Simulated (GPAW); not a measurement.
# Near-edge structure at the Br K edge of MnBr2 (R-3m)

What does one-electron theory with a core hole give for the Br K edge of MnBr2 (R-3m)?

Calculated with GPAW 26.7.0; X-ray absorption from dipole matrix elements to empty bands, plane-wave PAW LDA.

## (1) The starting structure

Symmetry: R-3m, No. 166, trigonal system. Conventional cell: a = 3.875 Å, b = 3.875 Å, c = 19.810 Å, α = 90.00°, β = 90.00°, γ = 120.00°. Br has 3 Mn at 2.70 Å nearest. Mn has 6 Br at 2.70 Å nearest. Farther neighbours and most contacts between anions are not listed.

As a file:

```xyz
3
Lattice="1.9373 1.1185 6.6032 -1.9373 1.1185 6.6032 0.0000 -2.2369 6.6032" Properties=species:S:1:pos:R:3 pbc="T T T"
Br    0.0000    0.0000    5.0988
Br    0.0000    0.0000   14.7108
Mn    0.0000    0.0000    0.0000
```

## (2) Ground state of the crystal

The ground state comes first: it tells whether the system has a gap, which decides how the excited electron is treated.

scf.py

```python
import numpy as np
from ase import Atoms
from ase.parallel import parprint, paropen
from gpaw import GPAW, PW, FermiDirac, Mixer, MixerDif, setup_paths
from gpaw.test import gen
setup_paths.insert(0, '.')
gen('Br', name='nch1s', xcname='LDA', corehole=(1, 0, 0), write_xml=True)
from gpaw.mpi import world
world.barrier()

atoms = Atoms('Br2Mn',
    cell=[[1.93725023, 1.11847194, 6.60320314],
     [-1.93725023, 1.11847194, 6.60320314],
     [0, -2.23694389, 6.60320314]],
    scaled_positions=[[0.25739096, 0.25739096, 0.25739096],
     [0.74260904, 0.74260904, 0.74260904],
     [0, 0, 0]],
    magmoms=[0.0, 0.0, 4.0],
    pbc=True)
atoms.calc = calc = GPAW(legacy_gpaw=True, mode=PW(430), xc='LDA', setups={0: 'nch1s'},
    kpts={'size': (8, 8, 8), 'gamma': True}, occupations=FermiDirac(0.05),
    charge=0, mixer=MixerDif(0.05, 8, 50), maxiter=150,
    convergence={'density': 0.0001}, txt='scf.txt')
energy = atoms.get_potential_energy() + calc.get_reference_energy()
ef = calc.get_fermi_level()
out = dict(energy=energy, fermi=ef, forces=atoms.get_forces().tolist(), magmoms=atoms.get_magnetic_moments().tolist())
parprint(f'all-electron energy {energy:.4f} eV, Fermi level {ef:.4f} eV')
ev = np.array([[calc.get_eigenvalues(k, s) for k in range(len(calc.get_ibz_k_points()))] for s in range(calc.get_number_of_spins())])
out['homo'], out['lumo'], out['counts'] = ev[ev < ef].max(), ev[ev > ef].min(), sorted(set((ev < ef).sum((0, 2)).tolist()))
out['filled'] = (ev[:, 0] < ef).sum(1).tolist()
import json
with paropen('out.json', 'w') as f:
    json.dump(out, f)
```

Run with:

```console
$ OMP_NUM_THREADS=1 mpirun -n 4 gpaw python scf.py
```

Numbers of over 12 decimals in the logs are rounded to 6 here.

The program printed:

```text
Input parameters:
  convergence: {density: 0.0001}
  kpts: {gamma: True,
         size: (8, 8, 8)}
  maxiter: 150
  mixer: {backend: pulay,
          beta: 0.05,
          method: difference,
          nmaxold: 8,
          weight: 50}
  mode: {ecut: 430.0,
         name: pw}
  occupations: {fixmagmom: False,
                name: fermi-dirac,
                width: 0.05}
  setups: {0: nch1s}

Initialize ...

[... PAW data sets ...]

Reference energy: -173080.560743  # eV

Spin-polarized calculation.
Initial magnetic moment: 4.000000

[... convergence settings ...]
Symmetries present (total): 2
  [... symmetry matrices ...]

512 k-points: 8 x 8 x 8 Monkhorst-Pack grid + [1/16,1/16,1/16]
150 k-points in the irreducible part of the Brillouin zone
       k-points in crystal coordinates                weights
   0:     0.00000000    0.00000000    0.00000000          1/512
   1:     0.00000000    0.00000000    0.12500000          2/512
   2:     0.00000000    0.00000000    0.25000000          2/512
   3:     0.00000000    0.00000000    0.37500000          2/512
   4:     0.00000000    0.00000000    0.50000000          1/512
   5:     0.12500000   -0.12500000    0.00000000          2/512
   6:     0.12500000   -0.12500000    0.12500000          4/512
   7:     0.12500000   -0.12500000    0.25000000          4/512
   8:     0.12500000   -0.12500000    0.37500000          4/512
   9:     0.12500000   -0.12500000    0.50000000          2/512
          ...
 149:     0.50000000    0.50000000    0.50000000          1/512

Wave functions: Plane wave expansion
  Cutoff energy: 430.000 eV
  Number of coefficients (min, max): 1712, 1765
  Pulay-stress correction: 0.000000 eV/Ang^3 (de/decut=0.000000)
  Using FFTW library
  Wavefunction extrapolation:
    Improved wavefunction reuse through dual PAW basis

Occupation numbers: Fermi-Dirac:
  width: 0.0500  # eV

Eigensolver
   Davidson(niter=2)

Densities:
  Coarse grid: 35*35*35 grid
  Fine grid: 70*70*70 grid
  Total Charge: 0.000000

Density mixing:
  Method: difference
  Backend: pulay
  Linear mixing parameter: 0.05
  old densities: 8
  Width of damping distribution: 1.1
  Damping of long wavelength oscillations: 50

[... Hamiltonian set-up ...]
Number of atoms: 3
Number of atomic orbitals: 21
Number of bands in calculation: 21
Number of valence electrons: 29
Bands to converge: occupied

... initialized

Initializing position-dependent things.

Density initialized from atomic densities
Creating initial wave functions:
  21 bands from LCAO basis set

       Br

       Br

       Mn

Atomic positions and initial magnetic moments

Positions:
   0 Br    -0.000000   -0.000000    5.098814    ( 0.0000,  0.0000,  0.0000)
   1 Br    -0.000000   -0.000000   14.710795    ( 0.0000,  0.0000,  0.0000)
   2 Mn     0.000000    0.000000    0.000000    ( 0.0000,  0.0000,  4.0000)

Unit cell:
           periodic     x           y           z      points  spacing
  1. axis:    yes    1.937250    1.118472    6.603203    35     0.0945
  2. axis:    yes   -1.937250    1.118472    6.603203    35     0.0945
  3. axis:    yes    0.000000   -2.236944    6.603203    35     0.0945

  Lengths:   6.971815   6.971815   6.971815
  Angles:   32.266103  32.266103  32.266103

Effective grid spacing dv^(1/3) = 0.1260

iter:   1   -16.459979                   +4.0018
iter:   2   -16.579493   -0.94  -1.48    +4.7003
iter:   3   -16.507374   -1.50  -1.49    +4.9707
iter:   4   -16.530028   -2.16  -1.69    +4.9626
iter:   5   -16.500531   -2.59  -1.88    +4.9924
iter:   6   -16.511433   -3.32  -2.11    +5.0139
iter:   7   -16.499596c  -3.11  -2.16    +5.0067
iter:   8   -16.504319c  -2.88  -2.75    +5.0020
iter:   9   -16.500010c  -2.87  -2.81    +5.0015
iter:  10   -16.498557c  -4.21  -3.13    +5.0005
iter:  11   -16.498529c  -4.39  -3.59    +5.0001
iter:  12   -16.498504c  -5.87  -3.62    +5.0001
iter:  13   -16.498476c  -5.64  -3.93    +5.0000
iter:  14   -16.498476c  -6.88  -4.23c   +5.0000
iter:  15   -16.498475c  -6.66  -4.31c   +5.0000
iter:  16   -16.498475c  -7.40c -4.52c   +5.0000

Converged after 16 iterations.

Dipole moment: (-0.000000, -0.000000, -0.000000) |e|*Ang

Total magnetic moment: (0.000000, 0.000000, 5.000003)
Local magnetic moments:
   0 Br ( 0.000000,  0.000000,  0.102101)
   1 Br ( 0.000000,  0.000000,  0.102101)
   2 Mn ( 0.000000,  0.000000,  4.283256)

Energy contributions relative to reference atoms: (reference = -173080.560743)

Kinetic:        +17.292943
Potential:      -15.223875
External:        +0.000000
XC:             -18.612061
Entropy (-ST):   -0.000001
Local:           +0.044518
SIC:             +0.000000
--------------------------
Free energy:    -16.498475
Extrapolated:   -16.498475

Spin contamination: 0.000055 electrons
Showing only first 2 kpts
                      Up                     Down
 Kpt  Band  Eigenvalues  Occupancy  Eigenvalues  Occupancy
  0    12      0.36495    1.00000      3.45875    0.00000
  0    13      0.36495    1.00000      3.45884    0.00000
  0    14      0.39495    1.00000      3.63323    0.00000
  0    15      1.94809    1.00000      4.63738    0.00000

  1    12      0.32071    1.00000      3.44417    0.00000
  1    13      0.43373    1.00000      3.58401    0.00000
  1    14      0.43405    1.00000      3.74866    0.00000
  1    15      1.62954    1.00000      4.45459    0.00000

Fermi level: 2.55930

Gap: 1.129 eV
Transition (v -> c):
  (s=0, k=149, n=16, [0.50, 0.50, 0.50]) -> (s=1, k=120, n=12, [0.50, 0.00, 0.50])
Direct/indirect transitions are different
Direct gap: 1.219 eV
Transition at: (s=0->1, k=120, n=16, [0.50, 0.00, 0.50])

Forces in eV/Ang:
  0 Br    0.00000    0.00000    0.35961
  1 Br    0.00000   -0.00000   -0.35961
  2 Mn    0.00000   -0.00000    0.00000
Scalar-relativistic atomic LDA calculation for Br (Bromine, Z=35)
Core hole in 1s state (1s occupation: 2.0)
600 radial gridpoints.
|------------------------------------------------|
|------------------------------------------------|
[... the atom generator's iteration count ...]

Energy contributions:
-------------------------
Kinetic:    +2656.436810
XC:           -88.730960
Potential:  -5170.018878
-------------------------
Total:      -2602.313029

state      eigenvalue         ekin         rmax
-----------------------------------------------
1s^2.0 :  -488.260261   622.796606        0.028
2s^2.0 :   -63.564349   121.903013        0.160
2p^6.0 :   -56.150402   118.652045        0.127
3s^2.0 :    -8.711896    29.180009        0.485
3p^6.0 :    -6.365813    26.544782        0.481
3d^10.0:    -2.462203    21.474651        0.430
4s^2.0 :    -0.746223     4.366901        1.412
4p^5.0 :    -0.294109     2.803255        1.660
-----------------------------------------------
(units: Bohr and Hartree)

Generating PAW setup
Kinetic energy of the core from tauc = 2668.393520
Cutoffs:
rc(s)=2.100
rc(p)=2.100
rc(d)=2.100
rc(vbar)=1.890
rc(comp)=2.100
rc(nct)=2.100

Kinetic energy of the core states: 2633.686733
Charge: 0.0
Core electrons: 28.0
Valence electrons: 7.0
Pseudo-core charge: 0.342802
Shape function alpha=2.268
Pseudo-electron charge 7.950439
state    eigenvalue         norm
--------------------------------
4s(2) :    -0.746223     1.280310
*s    :     0.253777
4p(5) :    -0.294109     1.009404
*p    :     0.705891
*d    :     0.000000
--------------------------------

Diagonalizing with gridspacing h=0.050

state   all-electron     PAW
-------------------------------
4s:      -0.746223    -0.746605
4p:      -0.294109    -0.294500
*d:                    0.043415
*f:                    0.075014
-------------------------------
all-electron energy -173097.0592 eV, Fermi level 2.5593 eV
```

The job ended after 2.5 min (4 MPI ranks of Arm Neoverse V2, shared host; peak memory 0.41 GiB; 9.8 min of CPU time).

The mesh shows a gap of 1.13 eV, so the hole is first treated in a charged cell, without the excited electron.

Site moments (μB): 0.10, 0.10, 4.28.

## (3) Spectrum without a core hole, Br atom 1

This cheap baseline ignores the attraction of the hole: it shows the absorber's empty states as they are in the ground state. The data set with a hole of occupation 0 only carries the core orbital.

The absorber has 3 Mn at 2.70 Å (pyramidal, site symmetry 3m).

xas.py

```python
import numpy as np
from ase import Atoms
from ase.parallel import parprint, paropen
from gpaw import GPAW, PW, FermiDirac, Mixer, MixerDif, setup_paths
from gpaw.test import gen
setup_paths.insert(0, '.')
gen('Br', name='nch1s', xcname='LDA', corehole=(1, 0, 0), write_xml=True)
from gpaw.mpi import world
world.barrier()

atoms = Atoms('Br2Mn',
    cell=[[1.93725023, 1.11847194, 6.60320314],
     [-1.93725023, 1.11847194, 6.60320314],
     [0, -2.23694389, 6.60320314]],
    scaled_positions=[[0.25739096, 0.25739096, 0.25739096],
     [0.74260904, 0.74260904, 0.74260904],
     [0, 0, 0]],
    magmoms=[0.0, 0.0, 4.0],
    pbc=True)
atoms.calc = calc = GPAW(legacy_gpaw=True, mode=PW(430), xc='LDA', setups={0: 'nch1s'},
    kpts={'size': (8, 8, 8), 'gamma': True}, occupations=FermiDirac(0.02),
    charge=0, mixer=MixerDif(0.05, 8, 50), maxiter=150,
    convergence={'density': 0.0001}, txt='scf.txt')
energy = atoms.get_potential_energy() + calc.get_reference_energy()
ef = calc.get_fermi_level()
out = dict(energy=energy, fermi=ef, forces=atoms.get_forces().tolist(), magmoms=atoms.get_magnetic_moments().tolist())
parprint(f'all-electron energy {energy:.4f} eV, Fermi level {ef:.4f} eV')
ev = np.array([[calc.get_eigenvalues(k, s) for k in range(len(calc.get_ibz_k_points()))] for s in range(calc.get_number_of_spins())])
out['homo'], out['lumo'], out['counts'] = ev[ev < ef].max(), ev[ev > ef].min(), sorted(set((ev < ef).sum((0, 2)).tolist()))
out['filled'] = (ev[:, 0] < ef).sum(1).tolist()

from ase.units import Ha
from gpaw.xas import dipole_matrix_elements
nb = int(calc.get_number_of_electrons() / 2) + 59
top, nb = nb, nb + 8 + nb // 12
nscf = calc.fixed_density(kpts={'size': (6, 6, 6), 'gamma': True}, nbands=nb,
    convergence={'bands': top, 'eigenstates': 1e-5}, maxiter=60, txt='nscf.txt')
cell = atoms.cell.array
ops = [cell.T @ U.T @ np.linalg.inv(cell.T) for U in nscf.wfs.kd.symmetry.op_scc]
filled = [17, 12]  # bands filled in the ground state, by spin
E = np.arange(-25, 34, 0.1)
fwhm = np.interp(E, [4, 25], [2.52, 3.5])
Y, X, zero, highest = 0, 0, 1e9, 1e9
for spin in range(nscf.get_number_of_spins()):
    wfs = nscf.wfs
    A = dipole_matrix_elements(wfs.setups[0])
    eps = np.zeros((wfs.kd.nibzkpts, nb))
    d = np.zeros((3, A.shape[1], wfs.kd.nibzkpts, nb), complex)
    for kpt in wfs.kpt_u:
        if kpt.s == spin and 0 in kpt.P_ani:
            eps[kpt.k] = kpt.eps_n * Ha
            d[:, :, kpt.k] = (kpt.weight * wfs.nspins / 2) ** 0.5 * np.inner(A, kpt.P_ani[0])
    world.sum(eps)
    world.sum(d)
    T = np.einsum('amkn,bmkn->abkn', d, d.conj()).real
    T = sum(np.einsum('ai,ijkn,bj->abkn', R, T, R) for R in ops) / len(ops)
    empty = np.ones_like(eps, bool) & (np.arange(nb) >= filled[spin])
    zero, highest = min(zero, eps[empty].min()), min(highest, eps[:, top - 1].min())
    lines = [(eps, T, empty)] if spin == 0 else lines + [(eps, T, empty)]
for eps, T, empty in lines:
    f = np.einsum('aakn->akn', T).reshape(3, -1)
    x = eps.ravel() - zero
    w = np.interp(x, E, fwhm) / 2.35482
    g = np.exp(-0.5 * ((E[:, None] - x) / w) ** 2) / (w * (2 * np.pi) ** 0.5)
    Y = Y + (f * empty.ravel()) @ g.T
    X = X + (f * ~empty.ravel()) @ g.T
out.update(E=E.round(2).tolist(), xas=Y.tolist(), xes=X.tolist(), zero=zero, valid=highest - zero, nk=len(eps), nb=nb)
for i in range(0, len(E), 10):
    parprint(f'{E[i]:7.2f}', *(f'{v:10.3e}' for v in Y[:, i]))
import json
with paropen('out.json', 'w') as f:
    json.dump(out, f)
```

Run with:

```console
$ OMP_NUM_THREADS=1 mpirun -n 4 gpaw python xas.py
```

The program printed:

```text
Input parameters:
  convergence: {density: 0.0001}
  kpts: {gamma: True,
         size: (8, 8, 8)}
  maxiter: 150
  mixer: {backend: pulay,
          beta: 0.05,
          method: difference,
          nmaxold: 8,
          weight: 50}
  mode: {ecut: 430.0,
         name: pw}
  occupations: {fixmagmom: False,
                name: fermi-dirac,
                width: 0.02}
  setups: {0: nch1s}

Initialize ...

[...]
4s:      -0.746223    -0.746605
4p:      -0.294109    -0.294500
*d:                    0.043415
*f:                    0.075014
-------------------------------
all-electron energy -173097.0592 eV, Fermi level 2.6037 eV
 -25.00 2.253e-129 2.253e-129 2.531e-128
 -24.00 4.674e-120 4.675e-120 5.137e-119
 -23.00 4.065e-111 4.066e-111 4.363e-110
 -22.00 1.483e-102 1.483e-102 1.550e-101
[...]
32.00  1.692e-07  1.692e-07  1.537e-07
  33.00  1.462e-07  1.462e-07  1.587e-07
[key lines of the parts left out:]
Converged after 16 iterations.
Dipole moment: (-0.000000, -0.000000, -0.000000) |e|*Ang
Free energy:    -16.498475
Fermi level: 2.60369
```

Wall time 4.8 min (4 MPI ranks); peak memory 0.61 GiB.

The Br K spectrum, Br atom 1, no core hole (energy from the lowest empty level; intensity scaled to a mean of 1 over the first 20 eV; polarised curves are means over the symmetry-equivalent atoms):

```
E (eV)  isotropic  ε ⊥ c  ε ∥ c
  -2.0       0.01   0.01   0.01
  -1.0       0.07   0.07   0.08
   0.0       0.27   0.27   0.28
   1.0       0.53   0.54   0.51
   2.0       0.69   0.72   0.63
   3.0       0.83   0.89   0.72
   4.0       0.96   1.02   0.85
   5.0       1.06   1.09   1.02
   6.0       1.35   1.36   1.34
   7.0       1.77   1.80   1.71
   8.0       1.85   1.91   1.74
   9.0       1.41   1.44   1.35
  10.0       0.92   0.92   0.92
  11.0       0.72   0.72   0.73
  12.0       0.68   0.68   0.68
  13.0       0.67   0.67   0.66
  14.0       0.68   0.67   0.71
  15.0       0.77   0.72   0.87
  16.0       0.88   0.81   1.03
  17.0       1.02   0.98   1.11
  18.0       1.18   1.19   1.15
  19.0       1.22   1.26   1.14
  20.0       1.09   1.10   1.07
  21.0       0.94   0.92   0.98
  22.0       0.92   0.91   0.94
  23.0       1.00   1.01   0.96
  24.0       1.06   1.09   1.00
  25.0       1.06   1.08   1.02
  26.0       1.03   1.03   1.04
  27.0       1.03   1.00   1.08
  28.0       1.07   1.04   1.13
  29.0       1.12   1.12   1.13
  30.0       1.15   1.19   1.07
  31.0       1.12   1.18   1.00
  32.0       1.03   1.07   0.97
```

Main maxima below 30 eV (height): 7.6 eV (1.89), 18.8 eV (1.23) and 24.4 eV (1.07). A K edge sees empty p states on the absorber.

The same matrix elements for filled bands give the Br K emission of Br atom 1 (ground-state approximation; energy from the lowest empty level, largest value 1):

```
E (eV)  emission
-24.00      0.00
-23.25      0.00
-22.50      0.00
-21.75      0.00
-21.00      0.00
-20.25      0.00
-19.50      0.00
-18.75      0.00
-18.00      0.00
-17.25      0.00
-16.50      0.00
-15.75      0.00
-15.00      0.00
-14.25      0.00
-13.50      0.00
-12.75      0.00
-12.00      0.00
-11.25      0.00
-10.50      0.00
 -9.75      0.00
 -9.00      0.00
 -8.25      0.02
 -7.50      0.07
 -6.75      0.21
 -6.00      0.44
 -5.25      0.73
 -4.50      0.94
 -3.75      0.99
 -3.00      0.83
 -2.25      0.57
 -1.50      0.34
 -0.75      0.18
  0.00      0.07
  0.75      0.02
  1.50      0.00
  2.25      0.00
  3.00      0.00
```

Emission maxima: -4.0 eV (1.00).

## (4) Reference energy of the supercell

The photon energy needs a difference of total energies, so the cell and mesh of the coming hole run are first run without a hole.

Edit scf.py of step 2 so:

```diff
@@ -10,13 +10,19 @@
 
-atoms = Atoms('Br2Mn',
-    cell=[[1.93725023, 1.11847194, 6.60320314],
-     [-1.93725023, 1.11847194, 6.60320314],
-     [0, -2.23694389, 6.60320314]],
-    scaled_positions=[[0.25739096, 0.25739096, 0.25739096],
-     [0.74260904, 0.74260904, 0.74260904],
-     [0, 0, 0]],
-    magmoms=[0.0, 0.0, 4.0],
+atoms = Atoms('Br6Mn3',
+    cell=[[0, 6.71083166, 0],
+     [5.8117507, 3.35541583, 0],
+     [-1.93725023, -1.11847194, -6.60320314]],
+    scaled_positions=[[0, 0.74260904, 0.22782712],
+     [0.33333333, 0.07594237, 0.22782712],
+     [0.66666667, 0.40927571, 0.22782712],
+     [0, 0.25739096, 0.77217288],
+     [0.33333333, 0.59072429, 0.77217288],
+     [0.66666667, 0.92405763, 0.77217288],
+     [0, 0, 0],
+     [0.33333333, 0.33333333, 0],
+     [0.66666667, 0.66666667, 0]],
+    magmoms=[0.0, 0.0, 0.0, 0.0, 0.0, 0.0, 4.0, 4.0, 4.0],
     pbc=True)
 atoms.calc = calc = GPAW(legacy_gpaw=True, mode=PW(430), xc='LDA', setups={0: 'nch1s'},
-    kpts={'size': (8, 8, 8), 'gamma': True}, occupations=FermiDirac(0.05),
+    kpts={'size': (3, 3, 3), 'gamma': True}, occupations=FermiDirac(0.02),
     charge=0, mixer=MixerDif(0.05, 8, 50), maxiter=150,
```

Run with:

```console
$ OMP_NUM_THREADS=1 mpirun -n 4 gpaw python scf.py
```

The program printed:

```text
Input parameters:
  convergence: {density: 0.0001}
  kpts: {gamma: True,
         size: (3, 3, 3)}
  maxiter: 150
  mixer: {backend: pulay,
          beta: 0.05,
          method: difference,
          nmaxold: 8,
          weight: 50}
  mode: {ecut: 430.0,
         name: pw}
  occupations: {fixmagmom: False,
                name: fermi-dirac,
                width: 0.02}
  setups: {0: nch1s}

Initialize ...

[...]
4s(2) :    -0.746223     1.280310
*s    :     0.253777
4p(5) :    -0.294109     1.009404
*p    :     0.705891
*d    :     0.000000
--------------------------------

Diagonalizing with gridspacing h=0.050

state   all-electron     PAW
-------------------------------
4s:      -0.746223    -0.746605
4p:      -0.294109    -0.294500
*d:                    0.043415
*f:                    0.075014
-------------------------------
all-electron energy -519291.1761 eV, Fermi level 2.6291 eV
[key lines of the parts left out:]
Converged after 16 iterations.
Dipole moment: (0.000000, 0.000000, 0.000000) |e|*Ang
Free energy:    -49.493897
Fermi level: 2.62914
```

Elapsed: 75 s, on 4 MPI ranks; peak memory 0.42 GiB; 5 min of CPU time.

Reference energy: -519291.176 eV with the cores included.

(Continued in part 2 of 2.)

[Banner, clock and machine lines of the logs are left out without a mark of their own.]

[Logs are printed without paths, hosts, clocks, repeated set-up lines and the standing remarks that a program may print on its own settings, such as how far it seeks lower states.]

[Hosts, paths, dates, database ids (printed as entryN), source tags and the programs' standing remarks are cut or masked in the printed files.]

[Lists of maxima count a maximum above −3 eV only where it reaches 4 % of the highest in the window and stands out from its surroundings by 2 % of it (1.5 % where it reaches 55 %); shoulders and weaker maxima are passed over, and of the rest the first, up to two pre-edge ones and the few strongest are named.]
